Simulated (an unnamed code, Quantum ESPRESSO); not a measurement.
# Ba(110), 5 layers: vacuum level and surface dipole, part 2 of 6

Wanted: work functions and the surface dipole of Ba(110), 5 layers at several levels, with their cost.

Quantum ESPRESSO 7.5; plane-wave DFT, PBE, GBRV ultrasoft pseudopotentials; cross-check by the unnamed code with PAW datasets.

So far. Step 2 (Relaxation with pw.x):  On the free atoms the largest force ends at 0.025 eV/Å.

## (3) SCF with pw.x

The work function is the vacuum level less the Fermi level, so the run needs a vacuum wide enough for a flat potential.

scf.in

```
&control
  prefix = 'scf'
  outdir = './out'
  pseudo_dir = './pseudo'
  calculation = 'scf'
  tprnfor = .true.
/
&system
  ibrav = 0
  nat = 5
  ntyp = 1
  ecutwfc = 40
  ecutrho = 200
  occupations = 'smearing'
  smearing = 'mv'
  degauss = 0.02
/
&electrons
  conv_thr = 1e-07
  mixing_beta = 0.4
  electron_maxstep = 120
  mixing_mode = 'local-TF'
/
ATOMIC_SPECIES
  Ba  137.3270  ba_pbe_v1.uspp.F.UPF
CELL_PARAMETERS angstrom
  3.54967604155647 -2.51000000000000 0.00000000000000
  3.54967604155647 2.51000000000000 0.00000000000000
  0.00000000000000 0.00000000000000 30.19870416622587
ATOMIC_POSITIONS crystal
  Ba  0.000000000000 0.000000000000 0.265504137700
  Ba  0.500000000000 0.500000000000 0.381787295500
  Ba  0.000000000000 0.000000000000 0.500000000000
  Ba  0.500000000000 0.500000000000 0.618212704500
  Ba  0.000000000000 0.000000000000 0.734495862300
K_POINTS automatic
  8 8 1 0 0 0
```

The run is started by

```console
$ OMP_NUM_THREADS=1 mpirun -n 4 pw.x -nk 4 -in scf.in > scf.out
```

The program printed:

```text
[banner, memory and clock lines left out]
Program PWSCF v.7.5 starts
[citation notice left out]

[...]
Message from routine setup:
[...]
bravais-lattice index     =            0
     lattice parameter (alat)  =       8.2155  a.u.
     unit-cell volume          =    3631.4272 (a.u.)^3
     number of atoms/cell      =            5
     number of atomic types    =            1
     number of electrons       =        50.00
     number of Kohn-Sham states=           30
     kinetic-energy cutoff     =      40.0000  Ry
     charge density cutoff     =     200.0000  Ry
     scf convergence threshold =      1.0E-07
     mixing beta               =       0.4000
     number of iterations used =            8  local-TF  mixing
     Exchange-correlation= SLA  PW   PBE  PBE
                           (   1   4   3   4   0   0   0)

[...]
PseudoPot. # 1 for Ba read from file:
     ./pseudo/ba_pbe_v1.uspp.F.UPF
     Pseudo is Ultrasoft + core correction, Zval = 10.0
     Generated by new atomic code, or converted to UPF format
     Using radial grid of  907 points,  7 beta functions with:
                l(1) =   0
                l(2) =   0
                l(3) =   1
                l(4) =   1
                l(5) =   2
                l(6) =   2
                l(7) =   3
     Q(r) pseudized with  6 coefficients,  rinner =    1.700   1.700   1.700
                                                       1.700   1.700   1.700
                                                       1.700

     atomic species   valence    mass     pseudopotential
     Ba               10.00   137.32700     Ba( 1.00)

      8 Sym. Ops., with inversion, found

[...]
number of k points=    21  Marzari-Vanderbilt smearing, width (Ry)=  0.0200
[...]
Dense  grid:   173715 G-vectors     FFT dimensions: (  40,  40, 270)

     Smooth grid:   124133 G-vectors     FFT dimensions: (  36,  36, 240)

     Check: negative core charge=   -0.000001

     Initial potential from superposition of free atoms

     starting charge      49.9250, renormalised to      50.0000

     negative rho (up, down):  4.724E-01 0.000E+00
     Starting wfcs are   65 randomized atomic wfcs

     Self-consistent Calculation

     iteration #  1     ecut=    40.00 Ry     beta= 0.40
     Davidson diagonalization with overlap
     ethr =  1.00E-02,  avg # of iterations =  1.8

     negative rho (up, down):  4.605E-01 0.000E+00

     total energy              =    -351.37660114 Ry
     estimated scf accuracy    <       0.79052441 Ry

     iteration #  2     ecut=    40.00 Ry     beta= 0.40
[...]
negative rho (up, down):  4.168E-01 0.000E+00

[...]
total energy              =    -351.29346093 Ry
     estimated scf accuracy    <       0.57457608 Ry

     iteration #  3     ecut=    40.00 Ry     beta= 0.40
[...]
negative rho (up, down):  4.453E-01 0.000E+00

[...]
total energy              =    -351.33636812 Ry
     estimated scf accuracy    <       0.11522032 Ry

     iteration #  4     ecut=    40.00 Ry     beta= 0.40
[...]
negative rho (up, down):  4.445E-01 0.000E+00

[...]
total energy              =    -351.34831914 Ry
     estimated scf accuracy    <       0.07531710 Ry

     iteration #  5     ecut=    40.00 Ry     beta= 0.40
[...]
negative rho (up, down):  4.444E-01 0.000E+00

[...]
total energy              =    -351.33954397 Ry
     estimated scf accuracy    <       0.06278143 Ry

     iteration #  6     ecut=    40.00 Ry     beta= 0.40
[...]
negative rho (up, down):  4.389E-01 0.000E+00

[...]
total energy              =    -351.34133739 Ry
     estimated scf accuracy    <       0.01443115 Ry

[...]
iteration # 15     ecut=    40.00 Ry     beta= 0.40
[...]
negative rho (up, down):  4.412E-01 0.000E+00

[...]
total energy              =    -351.34087962 Ry
     estimated scf accuracy    <       0.00002139 Ry

     iteration # 16     ecut=    40.00 Ry     beta= 0.40
[...]
negative rho (up, down):  4.411E-01 0.000E+00

[...]
total energy              =    -351.34088208 Ry
     estimated scf accuracy    <       0.00000109 Ry

     iteration # 17     ecut=    40.00 Ry     beta= 0.40
[...]
negative rho (up, down):  4.411E-01 0.000E+00

[...]
total energy              =    -351.34088205 Ry
     estimated scf accuracy    <       0.00000177 Ry

     iteration # 18     ecut=    40.00 Ry     beta= 0.40
[...]
negative rho (up, down):  4.411E-01 0.000E+00

[...]
End of self-consistent calculation

          k = 0.0000 0.0000 0.0000 ( 15567 PWs)   bands (ev):

   -26.7000 -26.7000 -26.3390 -26.2742 -26.2709 -11.9776 -11.9750 -11.6921
   -11.6920 -11.6493 -11.6366 -11.6366 -11.4521 -11.4033 -11.3333 -11.3161
   -11.3064 -11.2881 -11.2463 -11.2463  -0.0809   0.2226   0.6938   1.2185
     1.5681   2.9695   2.9749   3.2600   3.3377   3.5821

          k = 0.0765 0.1083 0.0000 ( 15556 PWs)   bands (ev):

   -26.6969 -26.6969 -26.3354 -26.2711 -26.2683 -11.9690 -11.9676 -11.7309
   -11.7282 -11.6556 -11.6550 -11.6343 -11.4771 -11.4021 -11.3643 -11.3359
   -11.3163 -11.3135 -11.2666 -11.2644   0.1309   0.4252   0.8875   1.4143
     1.7789   3.0065   3.0067   3.2518   3.3044   3.4812

[...]
the Fermi energy is     2.5543 ev

!    total energy              =    -351.34088207 Ry
     estimated scf accuracy    <       0.00000007 Ry
     smearing contrib. (-TS)   =       0.00273088 Ry
     internal energy E=F+TS    =    -351.34361295 Ry

     The total energy is F=E-TS. E is the sum of the following terms:
     one-electron contribution =    -898.07371682 Ry
     hartree contribution      =     453.38456138 Ry
     xc contribution           =    -137.95209398 Ry
     ewald contribution        =     231.29763647 Ry

     convergence has been achieved in  18 iterations

     negative rho (up, down):  4.411E-01 0.000E+00

     Forces acting on atoms (cartesian axes, Ry/au):

     atom    1 type  1   force =     0.00000000    0.00000000    0.00088289
     atom    2 type  1   force =     0.00000000    0.00000000   -0.00075273
     atom    3 type  1   force =     0.00000000    0.00000000    0.00000000
     atom    4 type  1   force =     0.00000000    0.00000000    0.00075273
     atom    5 type  1   force =     0.00000000    0.00000000   -0.00088289

     Total force =     0.001641     Total SCF correction =     0.000656
     SCF correction compared to forces is large: reduce conv_thr to get better values

[...]
```

Hardware: 4 MPI ranks of Arm Neoverse N1, shared host.

The run needed 18 iterations to bring the estimated error under 1e-07 Ry; the largest force on any atom, held or free, is 0.02 eV/Å.

## (4) Potential by pp.x

plot_num = 11 writes the bare and Hartree potential. It leaves out exchange and correlation, which fade slowly, so it flattens close to the surface.

pot.in

```
&inputpp
  prefix = 'scf'
  outdir = './out'
  filplot = 'pot.dat'
  plot_num = 11
/
```

The run is started by

```console
$ OMP_NUM_THREADS=1 mpirun -n 4 pp.x -in pot.in > pot.out
```

The program printed:

```text
[banner, memory and clock lines left out]
Program POST-PROC v.7.5 starts

          URL

     ./out/scf.save/

     IMPORTANT: XC functional enforced from input :
     Exchange-correlation= PBE
                           (   1   4   3   4   0   0   0)
     Any further DFT definition will be discarded
     Please, verify this is what you really want

     Check: negative core charge=   -0.000001

     negative rho (up, down):  4.411E-01 0.000E+00

     Calling punch_plot, plot_num =  11
     Writing data to file  pot.dat
     Message from routine chdens:
     namelist plot not found or invalid, exiting
```

Numbers from this step:

| Quantity | Value |
| --- | --- |
| work function of the upper face | 2.407 eV |
| slope of the potential above | 0.005623 eV/Å |
| upper vacuum line continued to the top atoms, over the Fermi level | 2.377 eV |
| work function of the lower face | 2.407 eV |
| slope of the potential below | -0.003693 eV/Å |
| lower vacuum line continued to the bottom atoms, over the Fermi level | 2.387 eV |

Electrostatic potential energy of an electron; zero at the Fermi level. The potential energy, planar mean by z:

| z (Å) | potential energy, planar mean (eV) |
| --- | --- |
| 0 | 2.41 |
| 1 | 2.41 |
| 2 | 2.41 |
| 3 | 2.41 |
| 4 | 2.38 |
| 5 | 2.26 |
| 6 | 1.62 |
| 7 | -1.59 |
| 8 | -6.16 |
| 9 | -1.26 |
| 10 | 1.22 |
| 11 | -4.50 |
| 12 | -4.86 |
| 13 | 1.11 |
| 14 | -0.460 |
| 15 | -5.99 |
| 16 | -1.83 |
| 17 | 1.43 |
| 18 | -3.60 |
| 19 | -5.44 |
| 20 | 0.714 |
| 21 | -0.0121 |
| 22 | -5.95 |
| 23 | -2.97 |
| 24 | 1.33 |
| 25 | 2.20 |
| 26 | 2.37 |
| 27 | 2.40 |
| 28 | 2.41 |
| 29 | 2.41 |
| 30 | 2.41 |

Electrostatic potential energy in the ca plane at fractional y = 0.000, with atoms of Ba within 0.2 Å of it. With pseudopotentials it is smooth inside the atoms' cores, unlike the true potential.

Ten even steps from '0' (-28 eV) to '9' (3 eV), each cell a mean:
```
99999987300002689999999999851000047899999999
99999998520014789999999999864100367899999999
99999998764457899999999999987544678999999999
99999999987788999999999999998877889999999999
99999999999999999999999999999999999999999999
99999999999999999999999999999999999999999999
99999999988889999999999999999888899999999999
99999999876678999999999999987666788999999999
99999998642235899999999999875322468999999999
99999987400003689999999999862000147899999999
99999986300101589999999999740010036899999999
```
Columns run along c (16.0 Å, from fractional 0.37 to 0.90 of the cell; values clipped at the 3rd and 97th percentile), rows up along a (4.3 Å). Atoms in or near the plane, at fractional coordinates: Ba at (0.50, 0.00), Ba at (0.73, 0.00).

A straight line through the vacuum has a slope of 6 meV/Å; the tail of the density may enter that fit.

## (5) Macroscopic average

A running mean over one period damps the atomic wiggles and leaves the mean of this pseudopotential's potential.

avg.in

```
1
pot.dat
1.0
340
3
6.7079155497
```

The run is started by

```console
$ OMP_NUM_THREADS=1 average.x < avg.in > avg.out
```

The program printed:

```text
[banner, memory and clock lines left out]
Program AVERAGE v.7.5 starts

          URL

     Reading header from file  pot.dat
     Reading data from file  pot.dat
     Output written to file avg.dat

[...]
```

This step gave:

| Item | Value |
| --- | --- |
| average.x's running mean inside the slab, on the run's own zero | 0.4486 eV |
| mean potential by an exact Fourier window inside the slab, on the run's own zero | 0.4450 eV |

Electrostatic potential energy of an electron; zero at the Fermi level; window 3.5497 Å. Table of potential energy by z:

| z (Å) | planar mean (eV) | running mean (eV) |
| --- | --- | --- |
| 0 | 2.41 | 2.41 |
| 1 | 2.41 | 2.41 |
| 2 | 2.41 | 2.41 |
| 3 | 2.41 | 2.39 |
| 4 | 2.38 | 2.32 |
| 5 | 2.26 | 1.96 |
| 6 | 1.62 | 0.360 |
| 7 | -1.58 | -1.88 |
| 8 | -6.17 | -2.47 |
| 9 | -1.26 | -2.24 |
| 10 | 1.23 | -2.12 |
| 11 | -4.51 | -2.19 |
| 12 | -4.87 | -2.17 |
| 13 | 1.11 | -2.00 |
| 14 | -0.461 | -2.08 |
| 15 | -5.99 | -2.23 |
| 16 | -1.83 | -2.12 |
| 17 | 1.42 | -1.99 |
| 18 | -3.60 | -2.15 |
| 19 | -5.44 | -2.20 |
| 20 | 0.719 | -2.12 |
| 21 | -0.00940 | -2.20 |
| 22 | -5.96 | -2.45 |
| 23 | -2.97 | -2.15 |
| 24 | 1.33 | -0.122 |
| 25 | 2.20 | 1.79 |
| 26 | 2.37 | 2.29 |
| 27 | 2.40 | 2.39 |
| 28 | 2.41 | 2.41 |
| 29 | 2.41 | 2.41 |
| 30 | 2.41 | 2.41 |

Where the running mean is not flat inside, average.x's window, rounded to the grid, doesn't match the spacings there.

## (6) Valence density

The density shows how far the electrons spill into the vacuum.

rho.in

```
&inputpp
  prefix = 'scf'
  outdir = './out'
  filplot = 'rho.dat'
  plot_num = 0
/
```

The run is started by

```console
$ OMP_NUM_THREADS=1 mpirun -n 4 pp.x -in rho.in > rho.out
```

The program printed:

```text
[banner, memory and clock lines left out]
Program POST-PROC v.7.5 starts

          URL

     ./out/scf.save/

     IMPORTANT: XC functional enforced from input :
     Exchange-correlation= PBE
                           (   1   4   3   4   0   0   0)
     Any further DFT definition will be discarded
     Please, verify this is what you really want

     Check: negative core charge=   -0.000001

     negative rho (up, down):  4.411E-01 0.000E+00

     Calling punch_plot, plot_num =   0
     Writing data to file  rho.dat
     Message from routine chdens:
     namelist plot not found or invalid, exiting
```

Hardware: 4 MPI ranks.

Read from the output:

| Quantity | Value |
| --- | --- |
| electrons by integration | 50.00 e |

Mean over planes. Table of valence density, planar mean by z:

| z (Å) | valence density, planar mean (e/Å³) |
| --- | --- |
| 2 | 1.2e-5 |
| 3 | 7.6e-5 |
| 4 | 4.5e-4 |
| 5 | 0.00238 |
| 6 | 0.0107 |
| 7 | 0.0981 |
| 8 | 0.274 |
| 9 | 0.114 |
| 10 | 0.0460 |
| 11 | 0.263 |
| 12 | 0.274 |
| 13 | 0.0462 |
| 14 | 0.0859 |
| 15 | 0.273 |
| 16 | 0.138 |
| 17 | 0.0407 |
| 18 | 0.222 |
| 19 | 0.285 |
| 20 | 0.0567 |
| 21 | 0.0727 |
| 22 | 0.281 |
| 23 | 0.165 |
| 24 | 0.0147 |
| 25 | 0.00325 |
| 26 | 6.3e-4 |
| 27 | 1.1e-4 |
| 28 | 1.7e-5 |

Valence density in the ca plane at fractional y = 0.000, with atoms of Ba within 0.2 Å of it. It is the smooth field of the valence electrons, not physical close to the nuclei.

Ten even steps from '0' (-1.0 e/Å³) to '9' (1.4 e/Å³), each cell a mean:
```
44444444796498544444444444458847964444444444
44444444589986444444444444446999754444444444
44444444456654444444444444444566544444444444
44444444444444444444444444444444444444444444
44444444444444444444444444444444444444444444
44444444444444444444444444444444444444444444
44444444444444444444444444444444444444444444
44444444445544444444444444444555444444444444
44444444568875444444444444445788644444444444
44444444698897544444444444458989964444444444
44444445792088544444444444469604974444444444
```
Columns run along c (16.0 Å, from fractional 0.37 to 0.90 of the cell), rows up along a (4.3 Å). Atoms in or near the plane, at fractional coordinates: Ba at (0.50, 0.00), Ba at (0.73, 0.00).

The density integrates to 50.000 electrons, as the 50 of the input ask.

(Continued in part 3 of 6.)

[Logs are printed without paths, hosts, clocks, repeated set-up lines and the standing remarks that a program may print on its own settings, such as how far it seeks lower states.]

[Hosts, paths, dates, database ids (printed as entryN), source tags and the programs' standing remarks are cut or masked in the printed files.]

[Maps of the electrostatic potential energy from the unnamed code leave out the sawtooth potential of an applied field or a dipole correction, so their vacuum need not be flat; planar profiles and work functions include it.]
